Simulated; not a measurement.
Computed results, one entry a study.

```xyz
3
Lattice="4.757 0.000 0.000 -2.378 4.119 0.000 0.000 0.000 4.223" Properties=species:S:1:pos:R:3 pbc="T T T" subject="LaSnGe in the AlB2 type: lattice stability ahead of a resistivity run" method="DFT PBE, scalar-relativistic, plane waves, PAW; PAW set soft_1" program="unnamed code" settings_of_one_run="cutoff 420 eV, 6×6×6 k-mesh, Methfessel-Paxton occupations, smearing width 0.2 eV, 3×3×2 q-mesh, PAW set soft 1" cost="5 runs, 5.5 min in all on 4 threads of Arm Neoverse V2, shared host (the runs of this entry)" notes="The structure was built from a prototype and need not be the compound’s stable phase. The program’s warnings: eigensolver not converged and vibrations at or below zero. The structure is a hand-built model. The structure was built by hand as an ordered model, and its stability against other phases was not tested." phonon_run_of_the_rows_without_a_label_of_their_own="PBE, q 3×3×2, k 6×6×6" softest_mode_on_the_q_mesh="-35.1 cm⁻¹ at q = (-0.333, -0.333, 0)" highest_frequency_solved_or_plainly_interpolated="174 cm⁻¹"
La    0.000    0.000    0.000
Ge    0.000    2.746    2.112
Sn    2.378    1.373    2.112
```

[Logs are printed without paths, hosts, clocks, repeated set-up lines and the standing remarks that a program may print on its own settings, such as how far it seeks lower states.]

[Hosts, paths, dates, database ids (printed as entryN), source tags and the programs' standing remarks are cut or masked in the printed files.]
